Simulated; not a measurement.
**One crystal, many levels of theory: SiSe2 (1T monolayer)**

Aim: the gap of SiSe2 (1T monolayer) at several levels of theory on one structure, with the time that each takes.

Main program and level: unnamed code; density functionals, hybrids and G0W0, plane waves, PAW.

Report form: the programs' logs are mostly left out.

In doubt: masses and optical values from hybrid runs of this build are listed as unsure (step 7), which bears on the screening that GW takes from such a start.

### Step 1. The structure

The cell holds 3 atoms: 1 Si and 2 Se. Cell: a = 3.508 Å, b = 3.508 Å, c = 28.900 Å, α = 90.0°, β = 90.0°, γ = 120.0°. Vacuum lies along c.

The structure was relaxed with PBE. The runs that relaxed it are not among those shown. The Coulomb interaction is cut off across the vacuum.

The logs state that the PAW files were generated under PBE.

### Step 2. PBE on the 6×6×1 mesh

Levels along a band path and on the mesh show where this functional puts the band edges.

This step: DFT, PBE, plane waves, PAW; PAW set soft_1.

File input.yaml:

```yaml
crystal:
  lattice:
    - [3.5082383166, 0.0, 0.0]
    - [-1.7541191583, 3.0382235047, 0.0]
    - [0.0, 0.0, 28.9]
  atoms:
    - { symbol: Si, position: [0.0, 0.0, 0.5] }
    - { symbol: Se, position: [0.3333333333, 0.6666666667, 0.5496987747] }
    - { symbol: Se, position: [0.6666666667, 0.3333333333, 0.4503012253] }
  periodic: [true, true, false]
kpoints:
  mp_grid: { grid: [6, 6, 1] }
  band_path:
    path:
      - [0, 0, 0]
      - [0.5, 0, 0]
      - [0.3333333333333, 0.3333333333333, 0]
      - [0, 0, 0]
    npoints: 10
hamiltonian:
  xc: pbe
  pseudopotentials: { kind: paw, paw: { folder: soft_1 } }
scf:
  occupations: { method: fermi_dirac, width: 0.02 }
  n_extra_bands: 5
output:
  eigenvalues: true
  forces: true
  stress: true
  write_density: true
  write_potential: true
  elf: true
  volumetric_format: npy
```

The run is started by

```sh
$ dft run input.yaml --threads 4 --pin off --max-ram 17510MiB --backend cpu --events-out ev --progress --plain --runs-dir out
```

It took 2.6 s on 4 threads of Arm Neoverse V1, shared host; peak memory 0.57 GiB.

This step gave:

| Item | Value |
| --- | --- |
| filled bands | 18 |
| gap | 0.4780 eV |
| valence top at | k = (0.150, 0.000, 0.000) |
| conduction bottom at | M |
| least direct gap | 1.087 eV |
| cell height | 28.9 Å |
| thickness between outer atoms | 2.873 Å |
| ionisation potential (top face) | 5.646 eV |
| electron affinity (top face) | 5.168 eV |

Over mesh and path the gap is 0.478 eV, from k = (0.150, 0.000, 0.000) to k = (0.500, 0.000, 0.000). The least direct gap found is 1.087 eV, at k = (0.500, 0.000, 0.000).

### Step 3. PBE+SOC on the 9×9×1 mesh

This run has two-component orbitals with spin-orbit coupling.

This step: DFT, PBE with spin-orbit coupling, plane waves, PAW; PAW set soft_1.

Changes to input.yaml since step 2:

```diff
@@ -11,3 +11,3 @@
 kpoints:
-  mp_grid: { grid: [6, 6, 1] }
+  mp_grid: { grid: [9, 9, 1] }
   band_path:
@@ -21,6 +21,9 @@
   xc: pbe
-  pseudopotentials: { kind: paw, paw: { folder: soft_1 } }
+  pseudopotentials: { kind: paw_fr, paw: { folder: soft_1 } }
 scf:
   occupations: { method: fermi_dirac, width: 0.02 }
-  n_extra_bands: 5
+  n_extra_bands: 10
+magnetization:
+  noncollinear: true
+  spin_orbit: true
 output:
@@ -29,5 +32 @@
   stress: true
-  write_density: true
-  write_potential: true
-  elf: true
-  volumetric_format: npy
```

Wall time 33 s (4 threads); peak memory 1.2 GiB.

Numbers from this step:

* filled bands: 36
* gap: 0.4841 eV
* valence top at: k = (0.150, 0.000, 0.000)
* conduction bottom at: M
* least direct gap: 1.076 eV
* cell height: 28.9 Å
* thickness between outer atoms: 2.873 Å
* ionisation potential (top face): 5.649 eV
* electron affinity (top face): 5.165 eV

Over mesh and path the gap is 0.484 eV, from k = (0.150, 0.000, 0.000) to k = (0.500, 0.000, 0.000). The least direct gap found is 1.076 eV, at k = (0.500, 0.000, 0.000). PBE+SOC against PBE: 0.484 − 0.478 = +0.006 eV. The runs also differ in mesh (6×6×1 and 9×9×1), so how much of this comes from spin-orbit coupling alone is not known.

### Step 4. HSE06 on the 6×6×1 mesh

HSE06 mixes in a quarter of exact exchange at short range.

This step: DFT, HSE06, plane waves, PAW; PAW set soft_1.

File input.yaml:

```yaml
crystal:
  lattice:
    - [3.5082383166, 0.0, 0.0]
    - [-1.7541191583, 3.0382235047, 0.0]
    - [0.0, 0.0, 28.9]
  atoms:
    - { symbol: Si, position: [0.0, 0.0, 0.5] }
    - { symbol: Se, position: [0.3333333333, 0.6666666667, 0.5496987747] }
    - { symbol: Se, position: [0.6666666667, 0.3333333333, 0.4503012253] }
  periodic: [true, true, false]
kpoints:
  mp_grid: { grid: [6, 6, 1] }
  band_path:
    path:
      - [0.0, 0.0, 0.0]
      - [0.5, 0.0, 0.0]
      - [0.3333333333, 0.3333333333, 0.0]
      - [0.15, 0.0, 0.0]
    npoints: 1
hamiltonian:
  xc: hse06
  pseudopotentials: { kind: paw, paw: { folder: soft_1 } }
scf:
  occupations: { method: fixed }
  n_extra_bands: 5
  convergence: { dr2_threshold: 1.0e-10 }
output:
  eigenvalues: true
```

The job ended after 54 s (4 threads; peak memory 3.7 GiB; 3.4 min of CPU time).

This step gave:

* gap: 1.122 eV
* valence top at: k = (0.150, 0.000, 0.000)
* conduction bottom at: M
* least direct gap: 1.783 eV
* ionisation potential (top face): 6.172 eV
* electron affinity (top face): 5.050 eV
* exact-exchange fraction: 0.25

Over mesh and listed points the gap is 1.122 eV, from k = (0.150, 0.000, 0.000) to k = (0.500, 0.000, 0.000). The least direct gap found is 1.783 eV, at k = (0.500, 0.000, 0.000). On the 6×6×1 mesh alone the same run gives 1.135 eV, so that mesh misses an edge of HSE06: 1.135 − 1.122 = +0.013 eV. HSE06 against PBE: 1.122 − 0.478 = +0.644 eV, with the same mesh, files and cutoff, and both edges at the same k points.

### Step 5. PBE0 on the 6×6×1 mesh

PBE0 mixes in a quarter of exact exchange at all distances.

This step: DFT, PBE0, plane waves, PAW; PAW set soft_1.

Changes to input.yaml since step 4:

```diff
@@ -20,3 +20,3 @@
 hamiltonian:
-  xc: hse06
+  xc: pbe0
   pseudopotentials: { kind: paw, paw: { folder: soft_1 } }
@@ -25,3 +25,2 @@
   n_extra_bands: 5
-  convergence: { dr2_threshold: 1.0e-10 }
 output:
```

It took 52 s on 4 threads; peak memory 3.7 GiB; 3.2 min of CPU time.

This step gave:

```yaml
gap: 1.794 eV
valence_top_at: k = (0.150, 0.000, 0.000)
conduction_bottom_at: M
least_direct_gap: 2.473 eV
ionisation_potential_top_face: 6.508 eV
electron_affinity_top_face: 4.713 eV
exact_exchange_fraction: 0.25
```

Over mesh and listed points the gap is 1.794 eV, from k = (0.150, 0.000, 0.000) to k = (0.500, 0.000, 0.000). The least direct gap found is 2.473 eV, at k = (0.500, 0.000, 0.000). On the 6×6×1 mesh alone the same run gives 1.809 eV, so that mesh misses an edge of PBE0: 1.809 − 1.794 = +0.015 eV. PBE0 against HSE06: 1.794 − 1.122 = +0.672 eV, with the same mesh, files and cutoff, and both edges at the same k points.

### Step 6. G0W0@PBE, 6×6×1 mesh, 597 empty bands, screening to 90 eV, PAW set soft_1 files

G0W0 replaces the xc potential by a self-energy built once from the orbitals of the start. Levels are corrected in the window of bands that the input names, at points of the mesh.

This step: G0W0 on PBE, plane waves, PAW; PAW set soft_1.

File input.yaml:

```yaml
crystal:
  lattice:
    - [3.5082383166, 0.0, 0.0]
    - [-1.7541191583, 3.0382235047, 0.0]
    - [0.0, 0.0, 28.9]
  atoms:
    - { symbol: Si, position: [0.0, 0.0, 0.5] }
    - { symbol: Se, position: [0.3333333333, 0.6666666667, 0.5496987747] }
    - { symbol: Se, position: [0.6666666667, 0.3333333333, 0.4503012253] }
  periodic: [true, true, false]
kpoints:
  mp_grid: { grid: [6, 6, 1] }
hamiltonian:
  xc: pbe
  pseudopotentials: { kind: paw, paw: { folder: soft_1 } }
scf:
  occupations: { method: fixed }
  convergence: { dr2_threshold: 1.0e-10 }
gw:
  n_empty_bands: 597
  ecut_chi: 90.0
  qp_bands: [v2, c2]
  qp_kpoints: band_edges
  screening: { model: contour_deformation }
```

Run time: 4.6 min. Hardware: 4 threads; peak memory 3.7 GiB.

Numbers from this step:

| Quantity | Value |
| --- | --- |
| bands summed | 615 |
| plane waves in the screening matrix | 615 |
| G0W0 gap over the corrected points | 1.526 eV |
| k of the valence top | 0, 0.1667, 0 |
| k of the conduction bottom | 0, -0.5, 0 |
| starting gap on the mesh | 0.4903 eV |
| Z at the valence top | 0.7388 |
| Z at the conduction bottom | 0.7532 |
| least direct G0W0 gap over the corrected points | 2.153 eV |

Over 5 of 7 irreducible mesh points the G0W0 gap is 1.526 eV, from k = (0.000, 0.167, 0.000) to k = (0.000, -0.500, 0.000). The PBE gap of this run on the mesh is 0.490 eV. The two states that bound the G0W0 gap lie that far apart at the start, so the correction of the gap is 1.526 − 0.490 = +1.036 eV.

### Step 7. G0W0@HSE06, 6×6×1 mesh, 277 empty bands, screening to 54 eV, PAW set soft_1 files

This step: G0W0 on HSE06, plane waves, PAW; PAW set soft_1.

Changes to input.yaml since step 6:

```diff
@@ -13,3 +13,3 @@
 hamiltonian:
-  xc: pbe
+  xc: hse06
   pseudopotentials: { kind: paw, paw: { folder: soft_1 } }
@@ -17,6 +17,5 @@
   occupations: { method: fixed }
-  convergence: { dr2_threshold: 1.0e-10 }
 gw:
-  n_empty_bands: 597
-  ecut_chi: 90.0
+  n_empty_bands: 277
+  ecut_chi: 54.0
   qp_bands: [v2, c2]
```

Wall time 4.5 min (4 threads); peak memory 3.7 GiB.

Numbers from this step:

```yaml
bands_summed: 295
plane_waves_in_the_screening_matrix: 275
g0w0_gap_over_the_corrected_points: 1.805 eV
k_of_the_valence_top: 0, 0.1667, 0
k_of_the_conduction_bottom: 0, -0.5, 0
starting_gap_on_the_mesh: 1.135 eV
z_at_the_valence_top: 0.7817
z_at_the_conduction_bottom: 0.7939
least_direct_g0w0_gap_over_the_corrected_points: 2.482 eV
```

Over 5 of 7 irreducible mesh points the G0W0 gap is 1.805 eV, from k = (0.000, 0.167, 0.000) to k = (0.000, -0.500, 0.000). The HSE06 gap of this run on the mesh is 1.135 eV. The two states that bound the G0W0 gap lie that far apart at the start, so the correction of the gap is 1.805 − 1.135 = +0.670 eV. G0W0@HSE06 against G0W0@PBE with 295 bands (a further run, in the table below): 1.805 − 1.411 = +0.394 eV, with the same mesh, files and cutoffs, and both edges at the same k points.

### Step 8. Gap and time by level

Each gap is the least one over the points named; times are wall times on shared hosts, not benchmarks. A G0W0 time includes the run's own self-consistent start. Runs with listed points see these and the mesh alone, so an edge that moves elsewhere is missed. Rows marked * are further runs, not shown as steps, whose inputs differ from the G0W0 step on the same start in the columns given; solver thresholds can differ too. Symmetry makes (0.500, 0.000, 0.000) and (0.000, -0.500, 0.000) one point.

| level | mesh | files, cutoff | bands summed, screening | points | gap (eV) | valence top | conduction bottom | least direct gap (eV) | time |
| --- | --- | --- | --- | --- | --- | --- | --- | --- | --- |
| PBE | 6×6×1 | soft_1 PAW, 420 eV | - | mesh and path | 0.478 | (0.150, 0.000, 0.000) | (0.500, 0.000, 0.000) | 1.087 | 2.6 s |
| PBE+SOC | 9×9×1 | soft_1 PAW, 420 eV | - | mesh and path | 0.484 | (0.150, 0.000, 0.000) | (0.500, 0.000, 0.000) | 1.076 | 33 s |
| HSE06 | 6×6×1 | soft_1 PAW, 420 eV | - | mesh and listed points | 1.122 | (0.150, 0.000, 0.000) | (0.500, 0.000, 0.000) | 1.783 | 54 s |
| PBE0 | 6×6×1 | soft_1 PAW, 420 eV | - | mesh and listed points | 1.794 | (0.150, 0.000, 0.000) | (0.500, 0.000, 0.000) | 2.473 | 52 s |
| G0W0@PBE* | 6×6×1 | soft_1 PAW, 420 eV | 116, 27 eV | 5 of 7 irreducible mesh points | 1.304 | (0.000, 0.167, 0.000) | (0.000, -0.500, 0.000) | 1.983 | 17 s |
| G0W0@PBE* | 6×6×1 | soft_1 PAW, 420 eV | 295, 54 eV | 5 of 7 irreducible mesh points | 1.411 | (0.000, 0.167, 0.000) | (0.000, -0.500, 0.000) | 2.063 | 61 s |
| G0W0@PBE | 6×6×1 | soft_1 PAW, 420 eV | 615, 90 eV | 5 of 7 irreducible mesh points | 1.526 | (0.000, 0.167, 0.000) | (0.000, -0.500, 0.000) | 2.153 | 4.6 min |
| G0W0@PBE* | 6×6×1 | soft_1 PAW, 420 eV | 1115, 135 eV | 5 of 7 irreducible mesh points | 1.594 | (0.000, 0.167, 0.000) | (0.000, -0.500, 0.000) | 2.205 | 17 min |
| G0W0@PBE* | 9×9×1 | soft_1 PAW, 420 eV | 295, 54 eV | 10 of 12 irreducible mesh points | 1.550 | (0.000, 0.111, 0.000) | (0.000, 0.444, 0.000) | 2.182 | 3.4 min |
| G0W0@PBE* | 3×3×1 | soft_1 PAW, 420 eV | 295, 54 eV | 2 of 3 irreducible mesh points | 2.076 | Γ | (0.000, 0.333, 0.000) | 2.142 | 15 s |
| G0W0@HSE06 | 6×6×1 | soft_1 PAW, 420 eV | 295, 54 eV | 5 of 7 irreducible mesh points | 1.805 | (0.000, 0.167, 0.000) | (0.000, -0.500, 0.000) | 2.482 | 4.5 min |

### Step 9. Summary of results

```yaml
pbe_over_mesh_and_path: 0.478 eV
pbe_soc_over_mesh_and_path: 0.484 eV
hse06_over_mesh_and_listed_points: 1.122 eV
pbe0_over_mesh_and_listed_points: 1.794 eV
g0w0_pbe_615_bands_6x6x1_over_5_of_7_irreducible_mesh_points: 1.526 eV
g0w0_hse06_over_5_of_7_irreducible_mesh_points: 1.805 eV
known_limits: finite bands, screening cutoff and k mesh; no spin-orbit coupling in G0W0; screening cutoff under 40 eV in some runs; crude mesh
```

What this shows: The rows run from 0.478 eV (PBE) to 2.076 eV (G0W0@PBE (295 bands, 3×3×1)). They differ in mesh, bands and screening cutoff of G0W0 and the points over which the gap was sought as well as in level, so only pairs that share these are like for like. HSE06 against PBE: 1.122 − 0.478 = +0.644 eV, with the same mesh, files and cutoff, and both edges at the same k points. PBE0 against HSE06: 1.794 − 1.122 = +0.672 eV, with the same mesh, files and cutoff, and both edges at the same k points. G0W0@HSE06 against G0W0@PBE with 295 bands: 1.805 − 1.411 = +0.394 eV, with the same mesh, files and cutoffs, and both edges at the same k points. G0W0@PBE (615 bands, 6×6×1) moves the gap of its own start on the mesh by 1.526 − 0.490 = +1.036 eV, between the same two levels. Over mesh and path, PBE puts the valence top at k = (0.150, 0.000, 0.000), where no G0W0 correction was computed. The G0W0 gap over the whole zone is therefore not known from this run; at its settings it can only be equal to or under the 1.526 eV found, and no correction is carried over from another point. For the start itself the gap is 0.478 eV over mesh and path and 0.490 eV on the mesh of the G0W0 run. G0W0@HSE06 moves the gap of its own start on the mesh by 1.805 − 1.135 = +0.670 eV, between the same two levels. Over mesh and listed points, HSE06 puts the valence top at k = (0.150, 0.000, 0.000), where no G0W0 correction was computed. The G0W0 gap over the whole zone is therefore not known from this run; at its settings it can only be equal to or under the 1.805 eV found, and no correction is carried over from another point. For the start itself the gap is 1.122 eV over mesh and listed points and 1.135 eV on the mesh of the G0W0 run. What spin-orbit coupling does to the G0W0 levels was not computed, so no sum with the G0W0 gap is formed. For G0W0@PBE: from 116 bands and 27 eV to 1115 bands and 135 eV the gap moves by 1.594 − 1.304 = +0.290 eV (rung by rung 1.304, 1.411, 1.526, 1.594 eV); bands and screening cutoff rise together, so their parts are not told apart. A line in one over the bands through the two highest rungs gives 1.594 + (1.594 − 1.526) × 615 / (1115 − 615) = 1.678 eV, and through the pair below 1.526 + (1.526 − 1.411) × 295 / (615 − 295) = 1.632 eV. The two differ by 0.046 eV, not under the 0.030 eV asked, so the law does not hold well over these rungs and the limit is not known. The other G0W0 rows are shown at one basis each (295 bands), so their distance from the limit is not known here. With the 9×9×1 mesh in place of the 6×6×1 mesh and all else as in the G0W0@PBE row with 295 bands, the gap differs by 1.550 − 1.411 = +0.139 eV, and that of the start by 0.571 − 0.490 = +0.081 eV; an edge lies at another k point, so this need not be the shift of one pair of states. With the 3×3×1 mesh in place of the 6×6×1 mesh and all else as in the G0W0@PBE row with 295 bands, the gap differs by 2.076 − 1.411 = +0.665 eV, and that of the start by 1.473 − 0.490 = +0.983 eV; an edge lies at another k point, so this need not be the shift of one pair of states. The G0W0 runs are scalar-relativistic. G0W0 is shown with one set of atomic data (soft_1 PAW), so the error from the files is not known here. A screening cutoff under 40 eV is crude: G0W0@PBE with 116 bands at 27 eV. The 3×3×1 mesh is crude for this cell: the images of its supercell lie only 11 Å apart.

[Paths, hosts, dates, memory and timing lines, banners, echoed tables and standing remarks are left out of the program output.]

[Logs are printed without paths, hosts, clocks, repeated set-up lines and the standing remarks that a program may print on its own settings, such as how far it seeks lower states.]

[Runs of the session that timed out or met a known fault of the program may be left out.]

[Cells called generated may have been cut or substituted from an entry of the Crystallography Open Database or the Materials Project.]

[Hosts, paths, dates, database ids (printed as entryN), source tags and the programs' standing remarks are cut or masked in the printed files.]
